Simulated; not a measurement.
# HfN/SiC/HfN: the effect of an inserted layer, part 6 of 7

Aim: how does a layer inserted at one face change the conductance of HfN/SiC/HfN? Both electrodes are HfN rock salt(111); the barrier is SiC zinc blende(111) (whole bilayers). In the first transport cell, after relaxation, the nearest pair of electrode and barrier is N–C at 3.29 Å, at a slant, too long for a bond, at the lower face and N–Si at 1.76 Å, along the normal, at the upper one. A gap without bonds adds to the barrier. Added layers are forced onto the same net, whatever their own spacing. All share a net of side 3.15 Å, which strains the lower electrode by -1.7 % and the barrier by +1.7 %, against typed lattice constants near PBE's. The first steps treat the bulk electrodes alone.

PBE DFT, plane waves, PAW files (the session's first sound run).

So far, transmission at the Fermi level (a spin, zone mean): step 4 (T(E) of the junction, inserted clean, atomic planes in the barrier 6) 0.0991; step 5 (conductance on a fine mesh, inserted clean, atomic planes in the barrier 6) 0.0810; step 7 (the open system: T(E), inserted 2 monolayer of Cu at the left face, gap between …) 0.0235; step 8 (conductance, inserted 2 monolayer of Cu at the left face, gap between the …) 0.0206. Also channels of the lower lead: step 4 1.33; step 5 1.29.

## (9) Relaxation, 15 atoms, inserted 1 monolayer of Hf at the left face

This step: PBE DFT, plane waves, PAW files.

System of this step: HfN/1 monolayer of Hf/SiC/HfN. The cell holds 15 atoms: 5 Hf, 4 N, 3 C and 3 Si. Its edges and angles: a = 3.150 Å, b = 3.150 Å, c = 35.719 Å, α = 90.0°, β = 90.0°, γ = 120.0°. Vacuum lies along c.

The new interface needs a relaxation of its own, since bond lengths at the faces set the dipole and the overlap. A short slab in vacuum serves: only the barrier and the layers next to it are taken over, and later cells can add or drop layers in the barrier's middle. The dipole correction removes the field that unlike faces would set up across the vacuum.

input.yaml

```yaml
crystal:
  lattice:
    - [3.15, 0.0, 0.0]
    - [-1.575, 2.7279800219, 0.0]
    - [0.0, 0.0, 35.7191057516]
  atoms:
    - { symbol: Hf, position: [0.33333333, 0.66666667, 0.2239697728] }
    - { symbol: "N", position: [0.66666667, 0.33333333, 0.2610059668] }
    - { symbol: Hf, position: [0.0, 0.0, 0.2980421609] }
    - { symbol: "N", position: [0.33333333, 0.66666667, 0.3350783549] }
    - { symbol: Hf, position: [0.66666667, 0.33333333, 0.3835093908] }
    - { symbol: C, position: [0.66666667, 0.33333333, 0.4551797181] }
    - { symbol: Si, position: [0.0, 0.0, 0.4726673839] }
    - { symbol: C, position: [0.0, 0.0, 0.5251303815] }
    - { symbol: Si, position: [0.33333333, 0.66666667, 0.5426180473] }
    - { symbol: C, position: [0.33333333, 0.66666667, 0.5950810449] }
    - { symbol: Si, position: [0.66666667, 0.33333333, 0.6125687107] }
    - { symbol: "N", position: [0.66666667, 0.33333333, 0.6649216451] }
    - { symbol: Hf, position: [0.0, 0.0, 0.7019578391] }
    - { symbol: "N", position: [0.33333333, 0.66666667, 0.7389940332] }
    - { symbol: Hf, position: [0.66666667, 0.33333333, 0.7760302272] }
kpoints:
  mp_grid: { grid: [8, 8, 1] }
scf:
  occupations: { method: fermi_dirac, width: 0.1 }
  max_iter: 150
hamiltonian:
  xc: pbe
efield:
  axis: 3
  dipole_correction: true
relax:
  f_tol: 0.04
  max_steps: 60
output:
  forces: true
```

Started as:

```sh
> dft run input.yaml --threads 4 --pin off --max-ram 10240MiB --backend cpu --events-out ev --progress --plain --runs-dir out
```

Numbers of over 12 decimals in the logs are rounded to 6 here.

What it wrote:

```text
[...]
Crystal: 15 atoms, lattice volume = 306.939 Å³
Basis set: ecut = 420 eV, 5927 PW (Γ), exchange–correlation on 48×48×480 points (8 copies of the dense FFT grid, shifted against one another)
Bands: 105, of which v1, the nominal top of the filled ones, is band 87 counted from 1 (86 counted from 0)
Symmetry: 6 space group operations
[...]
- { symbol: Si, position: [0.333333, 0.666667, 0.537777] }
    - { symbol: C, position: [0.333333, 0.666667, 0.591398] }
    - { symbol: Si, position: [0.666667, 0.333333, 0.608182] }
    - { symbol: N, position: [0.666667, 0.333333, 0.657690] }
    - { symbol: Hf, position: [-2.376699688377852e-17, 1.7270135943208547e-17, 0.690459] }
    - { symbol: N, position: [0.333333, 0.666667, 0.727257] }
    - { symbol: Hf, position: [0.666667, 0.333333, 0.764783] }
[key lines of the parts left out:]
SCF converged after 7 iterations
Free energy (F): -82813.898122 eV
Fermi energy:    8.640933 eV
Dipole field:    D = -0.000360 V/Å  (p = -0.000611 e·Å, saw-weighted, corrected)
Work function:   Φ+ = 4.4912 eV   Φ− = 4.4784 eV
```

Run time: 49 s. Hardware: 4 threads of Arm Neoverse V1, shared host; peak memory 1 GiB; 3.2 min of CPU time.

The steps of the relaxation:

```
step  energy less that of the first step (eV)  largest force component (eV/Å)
   1                                   0.0000                          2.4296
   2                                  -0.7709                          1.4446
   3                                  -1.1395                          0.7832
   4                                  -1.2841                          0.2402
   5                                  -1.2994                          0.0880
   6                                  -1.2999                          0.0394
```

Forces are held to the 6 operations that the run works with; a distortion that breaks them can't arise in this run.

The atoms that moved most (Å):

```
atom     dx     dy      dz  length
  N2  0.000  0.000   0.587   0.587
 Hf3  0.000  0.000   0.557   0.557
 Hf1  0.000  0.000   0.547   0.547
  N4  0.000  0.000   0.529   0.529
 N14  0.000  0.000  -0.419   0.419
Hf13  0.000  0.000  -0.411   0.411
Hf15  0.000  0.000  -0.402   0.402
 N12  0.000  0.000  -0.258   0.258
```

The largest force component on a free atom ends at 0.039 eV/Å. The work functions of the outer faces are 4.48 and 4.49 eV.

## (10) Transmission over a wide range of energy, inserted 1 monolayer of Hf at the left face, gap between the electrodes 10.99 Å

This step: PBE DFT, plane waves, PAW files; ballistic transmission by layer matching between semi-infinite leads.

System of this step: HfN/1 monolayer of Hf/SiC/HfN. The cell holds 37 atoms: 16 N, 15 Hf, 3 C and 3 Si. Cell: a = 3.150 Å, b = 3.150 Å, c = 62.236 Å, α = 90.0°, β = 90.0°, γ = 120.0°. Regions: left electrode, 15 atoms (8 N and 7 Hf); barrier, 7 atoms (1 Hf, 3 C and 3 Si); right electrode, 15 atoms (8 N and 7 Hf). Vacuum lies along c.

A wide window again for the changed junction, to set beside the clean one.

input.yaml

```yaml
crystal:
  lattice:
    - [3.15, 0.0, 0.0]
    - [-1.575, 2.7279800219, 0.0]
    - [0.0, 0.0, 62.236114212]
  atoms:
    - { symbol: "N", position: [0.66666667, 0.33333333, 0.1124748884] }
    - { symbol: Hf, position: [0.0, 0.0, 0.1339666652] }
    - { symbol: "N", position: [0.33333333, 0.66666667, 0.155458442] }
    - { symbol: Hf, position: [0.66666667, 0.33333333, 0.1769502188] }
    - { symbol: "N", position: [0.0, 0.0, 0.1984419956] }
    - { symbol: Hf, position: [0.33333333, 0.66666667, 0.2199337724] }
    - { symbol: "N", position: [0.66666667, 0.33333333, 0.2414255493] }
    - { symbol: Hf, position: [0.0, 0.0, 0.2629173261] }
    - { symbol: "N", position: [0.33333333, 0.66666667, 0.2844091029] }
    - { symbol: Hf, position: [0.66666667, 0.33333333, 0.3059008797] }
    - { symbol: "N", position: [0.0, 0.0, 0.3273926565] }
    - { symbol: Hf, position: [0.33333333, 0.66666667, 0.3488844333] }
    - { symbol: "N", position: [0.66666667, 0.33333333, 0.3703762101] }
    - { symbol: Hf, position: [0.0, 0.0, 0.3918679869] }
    - { symbol: "N", position: [0.33333333, 0.66666667, 0.4126738133] }
    - { symbol: Hf, position: [0.66666667, 0.33333333, 0.4357451329] }
    - { symbol: C, position: [0.66666667, 0.33333333, 0.4707336014] }
    - { symbol: Si, position: [0.0, 0.0, 0.479877036] }
    - { symbol: C, position: [0.0, 0.0, 0.5107664519] }
    - { symbol: Si, position: [0.33333333, 0.66666667, 0.5205038247] }
    - { symbol: C, position: [0.33333333, 0.66666667, 0.5512781842] }
    - { symbol: Si, position: [0.66666667, 0.33333333, 0.5609109003] }
    - { symbol: "N", position: [0.66666667, 0.33333333, 0.589325439] }
    - { symbol: Hf, position: [0.0, 0.0, 0.6081320131] }
    - { symbol: "N", position: [0.33333333, 0.66666667, 0.6296237899] }
    - { symbol: Hf, position: [0.66666667, 0.33333333, 0.6511155667] }
    - { symbol: "N", position: [0.0, 0.0, 0.6726073435] }
    - { symbol: Hf, position: [0.33333333, 0.66666667, 0.6940991203] }
    - { symbol: "N", position: [0.66666667, 0.33333333, 0.7155908971] }
    - { symbol: Hf, position: [0.0, 0.0, 0.7370826739] }
    - { symbol: "N", position: [0.33333333, 0.66666667, 0.7585744507] }
    - { symbol: Hf, position: [0.66666667, 0.33333333, 0.7800662276] }
    - { symbol: "N", position: [0.0, 0.0, 0.8015580044] }
    - { symbol: Hf, position: [0.33333333, 0.66666667, 0.8230497812] }
    - { symbol: "N", position: [0.66666667, 0.33333333, 0.844541558] }
    - { symbol: Hf, position: [0.0, 0.0, 0.8660333348] }
    - { symbol: "N", position: [0.33333333, 0.66666667, 0.8875251116] }
kpoints:
  mp_grid: { grid: [12, 12, 1] }
scf:
  occupations: { method: fermi_dirac, width: 0.1 }
  max_iter: 150
hamiltonian:
  xc: pbe
output:
  transmission:
    kmesh: [12, 12]
    e_range: [-2, 3]
    de: 0.1
    leads: [[6, 8], [29, 31]]
  dos: { projected: true, e_range: [-6, 5], de: 0.05 }
  write_potential: true
  write_density: true
  volumetric_format: npy
```

What it wrote:

```text
[...]
Crystal: 37 atoms, lattice volume = 534.803 Å³
Basis set: ecut = 420 eV, 10335 PW (Γ)
Bands: 297, of which v1, the nominal top of the filled ones, is band 247 counted from 1 (246 counted from 0)
Symmetry: 6 space group operations
[...]
k-points: 19 of 144 (time reversal used)
[...]
--- Transmission ---
  basis      : 73 plane waves across, 59 finite elements along
  points     : 19, standing for a mesh of 12 x 12
[...]
channels       : 1.333333e0 a spin
[...]
slowest decay  : 0.3535 /Å at (0.3333, 0.3333)
[...]
channels       : 1.375000e0 a spin
[...]
slowest decay  : 0.3526 /Å at (0.3333, 0.3333)
  junction   : crystal 0 to crystal 1, 16.21 to 45.72 Å
    transmission   : 3.231588e-3 a spin
[...]
[key lines of the parts left out:]
SCF converged after 12 iterations
Free energy (F): -244669.906221 eV
Fermi energy:    14.754715 eV
```

The job ended after 5.8 min (4 threads; peak memory 5.2 GiB; 23 min of CPU time).

One spin. The transmission, zone mean by energy, zero at the Fermi level:

```
energy (eV)  transmission, zone mean
      -2.00                   0.0172
      -1.80                   0.0161
      -1.70                   0.0730
      -1.60                   0.0990
      -1.50                   0.0916
      -1.30                   0.0677
      -1.10                  0.00907
      -1.00                  0.00646
      -0.80                  0.00416
      -0.60                  0.00329
      -0.40                  0.00279
      -0.30                  0.00271
      -0.10                  0.00300
       0.00                  0.00323
       0.10                  0.00352
       0.20                  0.00364
       0.40                  0.00697
       0.60                   0.0309
       0.70                   0.0401
       0.80                  0.00904
       0.90                  0.00501
       1.10                  0.00354
       1.30                  0.00361
       1.40                  0.00368
       1.60                  0.00387
       1.80                  0.00389
       2.00                  0.00392
       2.10                   0.0100
       2.30                   0.0225
       2.50                   0.0723
       2.70                   0.0700
       2.80                   0.0811
       3.00                    0.122
```

At the Fermi level the transmission is 0.0032, as a zone mean for one spin on this coarse mesh. In the worse lead the potential repeats within 84 meV, which the program flags as too much for a lead, so G carries that doubt.

## (11) Conductance, inserted 1 monolayer of Hf at the left face, gap between the electrodes 10.99 Å

The conductance of the changed junction, on the mesh and energies of the first conductance run.

input.yaml, as its differences from that of step 10:

```diff
@@ -52,9 +52,5 @@
   transmission:
-    kmesh: [12, 12]
-    e_range: [-2, 3]
-    de: 0.1
+    kmesh: [30, 30]
+    e_range: [-0.26, 0.27]
+    de: 0.0375
     leads: [[6, 8], [29, 31]]
-  dos: { projected: true, e_range: [-6, 5], de: 0.05 }
-  write_potential: true
-  write_density: true
-  volumetric_format: npy
```

What it wrote:

```text
[...]
Crystal: 37 atoms, lattice volume = 534.803 Å³
Basis set: ecut = 420 eV, 10335 PW (Γ)
Bands: 297, of which v1, the nominal top of the filled ones, is band 247 counted from 1 (246 counted from 0)
Symmetry: 6 space group operations
[...]
k-points: 19 of 144 (time reversal used)
[...]
channels       : 1.286667e0 a spin
[...]
slowest decay  : 0.1352 /Å at (0.3333, 0.3000)
[...]
filled         : 7.3 meV under the level at which it is neutral
    channels       : 1.293333e0 a spin
[...]
slowest decay  : 0.1327 /Å at (0.3333, 0.3000)
  junction   : crystal 0 to crystal 1, 16.21 to 45.72 Å
    transmission   : 3.024523e-3 a spin
[...]
resistance     : 3.6570e-1 Ω µm² beyond half of each lead's own
[key lines of the parts left out:]
SCF converged after 12 iterations
Free energy (F): -244669.906221 eV
Fermi energy:    14.754715 eV
```

The job ended after 5.8 min (4 threads; peak memory 4.3 GiB; 22 min of CPU time).

G = 2.7e12 S/m² (1/G = 0.367 Ω µm²), 0.034 times the clean junction. The largest error estimate is 21 %, from the leads' potential steps. In the worse lead the potential repeats within 84 meV, which the program flags as too much for a lead, so G carries that doubt.

## (12) The runs side by side

This step: Conductance with and without an inserted layer.

No new run: the results side by side.

Ladder, by row:

```
                             level        run  G (S/m²)  resistance beyond half of each lead's own (Ω µm²)  core seconds
                             clean  converged   8.04e13                                            0.01158          1374
2 monolayer of Cu at the left face  converged   1.90e13                                            0.05169          1486
1 monolayer of Hf at the left face  converged   2.73e12                                             0.3657          1335
```

[end of part 6 of 7]

[Logs are printed without paths, hosts, clocks, repeated set-up lines and the standing remarks that a program may print on its own settings, such as how far it seeks lower states.]

[Hosts, paths, dates, database ids (printed as entryN), source tags and the programs' standing remarks are cut or masked in the printed files.]
